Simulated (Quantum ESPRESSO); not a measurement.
# FeSb2: which magnetic order is lowest

Wanted: the moments of FeSb2 and the energy of each order that was tried.

Method: PBEsol; plane waves with GBRV 1.5 PBEsol potentials, no spin-orbit coupling, in Quantum ESPRESSO 7.5.

**1. Starting point**

It takes space group Pnnm (No. 58, orthorhombic). The conventional cell has a = 5.823 Å, b = 6.523 Å, c = 3.194 Å, α = 90.00°, β = 90.00°, γ = 90.00°. Nearest to Fe lie 6 Sb at 2.57 to 2.59 Å. Nearest to Sb lie 3 Fe at 2.57 to 2.59 Å. Farther neighbours are not listed.

The cell comes from the Crystallography Open Database.

**2. Run 1, typed as ferro ++**

The signs are those of the starting moments on the seeded atoms, the atoms that are given a moment.

File pw.in:

```
&CONTROL
  calculation = 'scf'
  prefix = 'pwscf'
  outdir = './tmp'
  pseudo_dir = './pseudo'
  disk_io = 'nowf'
/
&SYSTEM
  ibrav = 0
  celldm(1) = 8
  nat = 6
  ntyp = 2
  ecutwfc = 40
  ecutrho = 280
  nbnd = 61
  occupations = 'smearing'
  smearing = 'fd'
  degauss = 0.00734986
  nspin = 2
  starting_magnetization(1) = 0.175
  starting_magnetization(2) = 0
/
&ELECTRONS
  conv_thr = 1.2d-08
  electron_maxstep = 150
  mixing_beta = 0.3
/
ATOMIC_SPECIES
Fe     55.8450 fe_pbesol_v1.5.uspp.F.UPF
Sb    121.7600 sb_pbesol_v1.4.uspp.F.UPF
CELL_PARAMETERS alat
   1.3754844029620    0.0000000000000    0.0000000000000
   0.0000000000000    1.5408354388667    0.0000000000000
   0.0000000000000    0.0000000000000    0.7544731552568
ATOMIC_POSITIONS crystal
Fe      0.0000000000    0.0000000000    0.0000000000
Fe      0.5000000000    0.5000000000    0.5000000000
Sb      0.1882000000    0.6437000000    0.0000000000
Sb      0.8118000000    0.3563000000    0.0000000000
Sb      0.6882000000    0.8563000000    0.5000000000
Sb      0.3118000000    0.1437000000    0.5000000000
K_POINTS automatic
6 6 10 0 0 0
```

Launch:

```bash
> OMP_NUM_THREADS=1 mpirun -n 4 pw.x -nk 4 -in pw.in > pw.out
```

Log:

```text
Program PWSCF v.7.5 starts

     Message from routine setup:
     using ibrav=0 with symmetry is DISCOURAGED, use correct ibrav instead

     K-points division:     npool     =       4
     Subspace diagonalization in iterative solution of the eigenvalue problem:

     G-vector sticks info
     --------------------
     sticks:   dense  smooth     PW     G-vecs:    dense   smooth      PW
     Sum        3011    1725    523                64755    28005    4711

     Using Slab Decomposition

     bravais-lattice index     =            0
     lattice parameter (alat)  =       8.0000  a.u.
     unit-cell volume          =     818.7017 (a.u.)^3
     number of atoms/cell      =            6
     number of atomic types    =            2
     number of electrons       =        92.00
     number of Kohn-Sham states=           61
     kinetic-energy cutoff     =      40.0000  Ry
     charge density cutoff     =     280.0000  Ry
     scf convergence threshold =      1.2E-08
     mixing beta               =       0.3000
     number of iterations used =            8  plain     mixing
     Exchange-correlation= SLA  PW   PSX  PSC
                           (   1   4  10   8   0   0   0)

     celldm(1)=   8.000000  celldm(2)=   0.000000  celldm(3)=   0.000000
     celldm(4)=   0.000000  celldm(5)=   0.000000  celldm(6)=   0.000000

     crystal axes: (cart. coord. in units of alat)
               a(1) = (   1.375484   0.000000   0.000000 )
               a(2) = (   0.000000   1.540835   0.000000 )
               a(3) = (   0.000000   0.000000   0.754473 )

     reciprocal axes: (cart. coord. in units 2 pi/alat)
               b(1) = (  0.727017  0.000000  0.000000 )
               b(2) = (  0.000000  0.648999  0.000000 )
               b(3) = (  0.000000  0.000000  1.325428 )

     PseudoPot. # 1 for Fe read from file:
     fe_pbesol_v1.5.uspp.F.UPF
     Pseudo is Ultrasoft + core correction, Zval = 16.0
     Generated by new atomic code, or converted to UPF format
     Using radial grid of  861 points,  6 beta functions with:
                l(1) =   0
                l(2) =   0
                l(3) =   1
                l(4) =   1
                l(5) =   2
                l(6) =   2
     Q(r) pseudized with  8 coefficients,  rinner =    1.000   1.000   1.000
                                                       1.000   1.000

     PseudoPot. # 2 for Sb read from file:
     sb_pbesol_v1.4.uspp.F.UPF
     Pseudo is Ultrasoft + core correction, Zval = 15.0
     Generated by new atomic code, or converted to UPF format
     Using radial grid of  891 points,  6 beta functions with:
                l(1) =   0
                l(2) =   0
                l(3) =   1
                l(4) =   1
                l(5) =   2
                l(6) =   2
     Q(r) pseudized with  8 coefficients,  rinner =    1.350   1.350   1.350
                                                       1.350   1.350

     atomic species   valence    mass     pseudopotential
     Fe               16.00    55.84500     Fe( 1.00)
     Sb               15.00   121.76000     Sb( 1.00)

     Starting magnetic structure
     atomic species   magnetization
     Fe              0.175
     Sb              0.000

      8 Sym. Ops., with inversion, found ( 4 have fractional translation)

   Cartesian axes

     site n.     atom                  positions (alat units)
         1        Fe     tau(   1) = (   0.0000000   0.0000000   0.0000000  )
         2        Fe     tau(   2) = (   0.6877422   0.7704177   0.3772366  )
         3        Sb     tau(   3) = (   0.2588662   0.9918358   0.0000000  )
         4        Sb     tau(   4) = (   1.1166182   0.5489997   0.0000000  )
         5        Sb     tau(   5) = (   0.9466084   1.3194174   0.3772366  )
         6        Sb     tau(   6) = (   0.4288760   0.2214181   0.3772366  )

     number of k points=    96  Fermi-Dirac smearing, width (Ry)=  0.0073
                       cart. coord. in units 2pi/alat
        k(    1) = (   0.0000000   0.0000000   0.0000000), wk =   0.0027778
        k(    2) = (   0.0000000   0.0000000   0.1325428), wk =   0.0055556
        k(    3) = (   0.0000000   0.0000000   0.2650856), wk =   0.0055556
        k(    4) = (   0.0000000   0.0000000   0.3976285), wk =   0.0055556
        k(    5) = (   0.0000000   0.0000000   0.5301713), wk =   0.0055556
        [... 91 further k-points ...]

     Dense  grid:    64755 G-vectors     FFT dimensions: (  60,  72,  36)

     Smooth grid:    28005 G-vectors     FFT dimensions: (  48,  50,  30)

     Check: negative core charge=   -0.000018
     Generating pointlists ...
     new r_m :   0.2504 (alat units)  2.0030 (a.u.) for type    1
     new r_m :   0.2504 (alat units)  2.0030 (a.u.) for type    2

     Initial potential from superposition of free atoms

     starting charge      85.9999, renormalised to      92.0000
     Starting wfcs are   62 randomized atomic wfcs

     Self-consistent Calculation

     iteration #  1     ecut=    40.00 Ry     beta= 0.30
     Davidson diagonalization with overlap
     ethr =  1.00E-02,  avg # of iterations =  6.3

     total energy              =   -1236.17276504 Ry
     estimated scf accuracy    <      12.54069284 Ry

     total magnetization       =     2.41 Bohr mag/cell
     absolute magnetization    =     3.91 Bohr mag/cell

     iteration #  2     ecut=    40.00 Ry     beta= 0.30
     Davidson diagonalization with overlap
     ethr =  1.00E-02,  avg # of iterations =  3.0

     total energy              =   -1237.17440775 Ry
     estimated scf accuracy    <      21.67640949 Ry

     total magnetization       =     0.34 Bohr mag/cell
     absolute magnetization    =     0.49 Bohr mag/cell

     iteration #  3     ecut=    40.00 Ry     beta= 0.30
     Davidson diagonalization with overlap
     ethr =  1.00E-02,  avg # of iterations =  2.0

     total energy              =   -1238.68342007 Ry
     estimated scf accuracy    <       0.84510480 Ry

     total magnetization       =     2.26 Bohr mag/cell
     absolute magnetization    =     3.78 Bohr mag/cell

     [... further iterations left out ...]

     iteration # 17     ecut=    40.00 Ry     beta= 0.30
     Davidson diagonalization with overlap
     ethr =  4.20E-10,  avg # of iterations =  4.0

     total energy              =   -1238.82579242 Ry
     estimated scf accuracy    <       0.00000014 Ry

     total magnetization       =     1.21 Bohr mag/cell
     absolute magnetization    =     1.86 Bohr mag/cell

     iteration # 18     ecut=    40.00 Ry     beta= 0.30
     Davidson diagonalization with overlap
     ethr =  1.53E-10,  avg # of iterations =  4.0

     total energy              =   -1238.82579412 Ry
     estimated scf accuracy    <       0.00000007 Ry

     total magnetization       =     1.20 Bohr mag/cell
     absolute magnetization    =     1.84 Bohr mag/cell

     iteration # 19     ecut=    40.00 Ry     beta= 0.30
     Davidson diagonalization with overlap
     ethr =  7.81E-11,  avg # of iterations =  3.6

     total energy              =   -1238.82579269 Ry
     estimated scf accuracy    <       0.00000004 Ry

     total magnetization       =     1.19 Bohr mag/cell
     absolute magnetization    =     1.83 Bohr mag/cell

     iteration # 20     ecut=    40.00 Ry     beta= 0.30
     Davidson diagonalization with overlap
     ethr =  4.33E-11,  avg # of iterations =  4.2

     Magnetic moment per site  (integrated on atomic sphere of radius R)
     atom   1 (R=0.250)  charge= 14.6952  magn=  0.7350
     atom   2 (R=0.250)  charge= 14.6952  magn=  0.7350
     atom   3 (R=0.250)  charge= 11.8809  magn= -0.0298
     atom   4 (R=0.250)  charge= 11.8809  magn= -0.0298
     atom   5 (R=0.250)  charge= 11.8809  magn= -0.0298
     atom   6 (R=0.250)  charge= 11.8809  magn= -0.0298

     End of self-consistent calculation

     Number of k-points >= 100: set verbosity='high' to print the bands.

     the Fermi energy is    13.5122 ev

!    total energy              =   -1238.82579489 Ry
     estimated scf accuracy    <          3.2E-09 Ry
     smearing contrib. (-TS)   =      -0.01224596 Ry
     internal energy E=F+TS    =   -1238.81354893 Ry

     The total energy is F=E-TS. E is the sum of the following terms:
     one-electron contribution =    -593.12384426 Ry
     hartree contribution      =     352.48327199 Ry
     xc contribution           =    -232.45019522 Ry
     ewald contribution        =    -765.72278144 Ry

     total magnetization       =     1.18 Bohr mag/cell
     absolute magnetization    =     1.81 Bohr mag/cell

     convergence has been achieved in  20 iterations

=------------------------------------------------------------------------------=
   JOB DONE.
=------------------------------------------------------------------------------=
```

The job ended after 8 min (4 MPI ranks of Intel Xeon at 2.70GHz, shared host; peak memory 1.2 GiB).

Spin moment in the atom's sphere by atom:

```csv
atom,spin moment in the atom's sphere (μB)
Fe1,0.735
Fe2,0.735
Sb3,-0.030
Sb4,-0.030
Sb5,-0.030
Sb6,-0.030
```

This step gave:

```yaml
smearing_term_ts: 0.1666 eV
magnetization: 1.178 μB
absolute_magnetization: 1.813 μB
final_state: ferromagnetic
```

(Part 1 of 2 ends here.)

[Logs and program files are shortened in this print: banners, set-up blocks, solver, clock and traceback lines can be left out without a mark of their own.]

[Logs are printed without paths, hosts, clocks, repeated set-up lines and the standing remarks that a program may print on its own settings, such as how far it seeks lower states.]

[Hosts, paths, dates, database ids (printed as entryN), source tags and the programs' standing remarks are cut or masked in the printed files.]

[Where a cell is said to come from a database of computed structures, the database is the Materials Project.]
